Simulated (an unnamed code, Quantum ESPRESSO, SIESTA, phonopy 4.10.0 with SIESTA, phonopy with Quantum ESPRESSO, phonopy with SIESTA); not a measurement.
# BaBe (Pm-3m): what a setting does to phonons from forces, part 3 of 3

Wanted: convergence of finite-displacement phonons of BaBe (Pm-3m).

Quantum ESPRESSO 7.5; DFT PBE, plane waves, GBRV ultrasoft pseudopotentials (first level; the others are named where they enter).

So far, highest optical zone-centre mode (no LO-TO term) (cm⁻¹): step 5 (force constants by phonopy, Quantum ESPRESSO PBE (own cell)) 248; step 10 (from forces to phonons, shift 0.001 Å) 364; step 13 (force constants by phonopy, shift 0.005 Å) 359; step 16 (force constants by phonopy, shift 0.05 Å) 386; step 19 (from forces to phonons, shift 0.1 Å) 405.

The structure was built from a prototype and need not be the compound's stable phase.

### Step 21. Forces on displaced atoms, shift 0.2 Å

Level of this step: DFT PBE, numerical atomic orbitals (DZ), PseudoDojo norm-conserving pseudopotentials converted to PSML (SIESTA).

File forces.py:

```python
import os
import numpy as np
from ase.io import read, write
from ase.units import Rydberg
from ase.calculators.siesta import Siesta
from ase.calculators.siesta.parameters import Species
from glob import glob

def calculator(label):
    return Siesta(label='siesta', directory=label, command='mpirun -n 4 siesta < PREFIX.fdf > PREFIX.out', xc='PBE', basis_set='DZ',
                  energy_shift=0.002 * Rydberg, mesh_cutoff=800 * Rydberg, spin='non-polarized', pseudo_path=os.path.abspath('pseudo'), symlink_pseudos=True,
                  species=[Species(symbol=e, basis_set='DZ', pseudopotential=e + '.psml') for e in ['Ba', 'Be']],
                  fdf_arguments={'kgrid.MonkhorstPack': ['10 0 0 0.0', '0 10 0 0.0', '0 0 10 0.0'], 'SCF.DM.Tolerance': 1e-6, 'MaxSCFIterations': 200, 'SCF.MustConverge': True,
                                 'ElectronicTemperature': '0.1 eV', 'SCF.Mixer.Weight': 0.2, 'SCF.Mixer.History': 8, 'Diag.ParallelOverK': True, 'PAO.Polarization.NonPerturbative': True,
                                 'Grid.CellSampling': ['0.5 0.5 0.0', '0.5 0.0 0.5', '0.0 0.5 0.5']})

forces = []
for name in sorted(glob('POSCAR-*')):
    atoms = read(name, format='vasp')
    atoms.calc = calculator(name.replace('POSCAR', 'disp'))
    forces.append(atoms.get_forces())
    print(name, 'energy', round(atoms.get_potential_energy(), 6), 'eV  largest force', round(float(abs(forces[-1]).max()), 5), 'eV/A', flush=True)
np.save('forces.npy', np.array(forces))
```

File POSCAR:

```
Ba Be
 1.0000000000000000
     3.9527833999999999    0.0000000000000000    0.0000000000000000
     0.0000000000000000    3.9527833999999999    0.0000000000000000
     0.0000000000000000    0.0000000000000000    3.9527833999999999
 Ba  Be 
   1   1
Direct
  0.0000000000000000  0.0000000000000000  0.0000000000000000
  0.4999999999999999  0.4999999999999999  0.4999999999999999
```

File displace.py:

```python
import phonopy
from phonopy.interface.calculator import read_crystal_structure, write_supercells_with_displacements

cell, info = read_crystal_structure('POSCAR', interface_mode='vasp')
ph = phonopy.Phonopy(cell, supercell_matrix=[1, 1, 1], primitive_matrix='P')
ph.generate_displacements(distance=0.2)
write_supercells_with_displacements('vasp', ph.supercell, ph.supercells_with_displacements)
ph.save('phonopy_disp.yaml')
print(len(ph.supercells_with_displacements), 'displaced supercells of', len(ph.supercell), 'atoms')
```

Command:

```
python displace.py
python forces.py
```

Output:

```text
POSCAR-001 energy -1133.922573 eV  largest force 0.91524 eV/A
POSCAR-002 energy -1133.92257 eV  largest force 0.91508 eV/A
```

The largest force component is 0.92 eV/Å.

### Step 22. Force constants by phonopy, shift 0.2 Å

File phonons.py:

```python
import numpy as np
import phonopy

ph = phonopy.load('phonopy_disp.yaml', produce_fc=False, is_nac=False)
f = np.load('forces.npy')
ph.forces = f - f.mean(axis=1, keepdims=True)
ph.produce_force_constants()
ph.symmetrize_force_constants()
ph.run_qpoints([[0, 0, 0]])
print('THz', np.round(ph.qpoints.frequencies[0], 3))
ph.set_irreps([0, 0, 0], degeneracy_tolerance=0.05)
ph.show_irreps()
```

Command:

```
python phonons.py
```

Output:

```text
THz [-0.    -0.    -0.    11.499 11.499 11.499]

-------------------------------
  Irreducible representations
-------------------------------
q-point: [0. 0. 0.]
Point group: m-3m
Point group at q-point: m-3m

Original rotation matrices:

     1         2         3         4         5         6
 --------  --------  --------  --------  --------  --------
  1  0  0  -1  0  0   0 -1  0   0  1  0  -1  0  0   1  0  0
  0  1  0   0 -1  0   1  0  0  -1  0  0   0 -1  0   0  1  0
  0  0  1   0  0 -1   0  0  1   0  0 -1   0  0  1   0  0 -1

     7         8         9        10        11        12
 --------  --------  --------  --------  --------  --------
[...]
13        14        15        16        17        18
 --------  --------  --------  --------  --------  --------
[...]
37        38        39        40        41        42
[...]
43        44        45        46        47        48
[...]
Transformation matrix:

 1.000  0.000  0.000
 0.000  1.000  0.000
 0.000  0.000  1.000

[...]
C4        S4       C4^2       sgh       C2        sgd
[...]
C4^2       sgh       C2        sgd       C3        S6
[...]
C2        sgd       C3        S6        C4        S4
[...]
C3        S6        C2        sgd       C3        S6
[...]
C4        S4        C3        S6        C4        S4
[...]
C3        S6        C2        sgd       C3        S6
 --------  --------  --------  --------  --------  --------
[...]
C2        sgd       C3        S6        C4        S4
 --------  --------  --------  --------  --------  --------
[...]
0  0 -1   0  0  1   0  0 -1   0  0  1   0  0 -1   0  0  1
  0 -1  0   0  1  0  -1  0  0   1  0  0   0  1  0   0 -1  0

Character table:

  1 (  -0.000): T1u
    ( 3,   0.0) ( 3, 180.0) ( 1,   0.0) ( 1, 180.0) ( 1, 180.0) ( 1,   0.0)
    ( 1,   0.0) ( 1, 180.0) ( 1, 180.0) ( 1,   0.0) ( 1, 180.0) ( 1,   0.0)
    ( 1, 180.0) ( 1,   0.0) ( 1, 180.0) ( 1,   0.0) ( 0,   0.0) ( 0,   0.0)
[...]
4 (  11.499): T1u
[...]
( 0,   0.0) ( 0,   0.0) ( 1, 180.0) ( 1,   0.0) ( 0,   0.0) ( 0,   0.0)
    ( 1, 180.0) ( 1,   0.0) ( 0,   0.0) ( 0,   0.0) ( 1,   0.0) ( 1, 180.0)
```

The highest optical mode goes from 248 cm⁻¹ in the first run to 384 cm⁻¹ in the same cell.

### Step 23. Side by side: Quantum ESPRESSO PBE GBRV ultrasoft 45 (own cell) and SIESTA PBE DZ, shift 0.2 A

Worked out from the results:

- root-mean-square difference: 135.7 cm⁻¹
- largest difference: 135.7 cm⁻¹

Optical modes, paired by symmetry label. Frequencies side by side, by row:

```tsv
q (reciprocal lattice)	mode	Quantum ESPRESSO PBE GBRV ultrasoft 45 (own cell) (cm⁻¹)	SIESTA PBE DZ, shift 0.2 A (cm⁻¹)
0 0 0	4	247.9	383.6
0 0 0	5	247.9	383.6
0 0 0	6	247.9	383.6
```

The largest difference on the solved modes is 135.7 cm⁻¹, 55 % of the first level's highest frequency, on a mode that goes from 248 to 384 cm⁻¹.

### Step 24. The ladder

Results are set side by side.

Optical modes at the zone centre, no LO-TO term. Levels:

```tsv
level	volume (Å³/atom)	highest (cm⁻¹)	median (cm⁻¹)	lowest optical (cm⁻¹)	imaginary modes
Quantum ESPRESSO PBE GBRV ultrasoft 45 (own cell)	30.88	247.9	247.9	247.9	0
SIESTA PBE DZ, shift 0.02 A	30.88	364.6	364.6	364.6	0
SIESTA PBE DZ, shift 0.001 A	30.88	363.8	363.8	363.8	0
SIESTA PBE DZ, shift 0.005 A	30.88	358.8	358.8	358.8	0
SIESTA PBE DZ, shift 0.05 A	30.88	385.6	385.6	385.6	0
SIESTA PBE DZ, shift 0.1 A	30.88	404.6	404.6	404.6	0
SIESTA PBE DZ, shift 0.2 A	30.88	383.6	383.6	383.6	0
```

The highest mode spans 247.9 to 404.6 cm⁻¹ over the rows.

### Step 25. Summary of results

```yaml
space_group_after_relaxation: Pm-3m
highest_and_lowest_optical_mode_quantum_espresso_pbe_gbrv_ultrasoft_45_own_cell: 248 and 248 cm⁻¹
highest_and_lowest_optical_mode_siesta_pbe_dz_shift_0p02_a: 365 and 365 cm⁻¹
highest_and_lowest_optical_mode_siesta_pbe_dz_shift_0p001_a: 364 and 364 cm⁻¹
highest_and_lowest_optical_mode_siesta_pbe_dz_shift_0p005_a: 359 and 359 cm⁻¹
highest_and_lowest_optical_mode_siesta_pbe_dz_shift_0p05_a: 386 and 386 cm⁻¹
highest_and_lowest_optical_mode_siesta_pbe_dz_shift_0p1_a: 405 and 405 cm⁻¹
highest_and_lowest_optical_mode_siesta_pbe_dz_shift_0p2_a: 384 and 384 cm⁻¹
highest_optical_zone_centre_mode_no_lo_to_term_first_level: 247.9 cm⁻¹
```

What this shows: Beside shift 0.02 A, shift 0.001 A holds all modes within the tolerance of 2 cm⁻¹, while shift 0.1 A moves one by 39.9 cm⁻¹. Against the plane-wave reference shift 0.02 A misses by 47 % of its highest frequency (root mean square), an offset that the series doesn't resolve (program, basis, potentials). With Quantum ESPRESSO PBE the optical modes of BaBe at the zone centre lie at 248 cm⁻¹, so it is stable at Γ. No row of the table has an imaginary mode at the zone centre; other wavevectors were not solved. All members share one cell. Only the limit of small shifts gives harmonic frequencies; anharmonic terms grow as the square of the shift, soonest in soft modes. Linewidths and thermal expansion are left out. Spin-orbit coupling is left out, which can matter for the heavy elements here. In a metal the frequencies hang on the k mesh and the smearing, most of all near Kohn anomalies. The structure is a hypothetical one, built on a prototype. The electrons are smeared by 0.1 eV in the forces, which acts like an electron temperature; in a metal or semimetal, modes can move by several per cent with it and with the k mesh.

[Host names and launcher messages were left out of these logs when they were recorded.]

[Logs are printed without paths, hosts, clocks, repeated set-up lines and the standing remarks that a program may print on its own settings, such as how far it seeks lower states.]

[Hosts, paths, dates, database ids (printed as entryN), source tags and the programs' standing remarks are cut or masked in the printed files.]
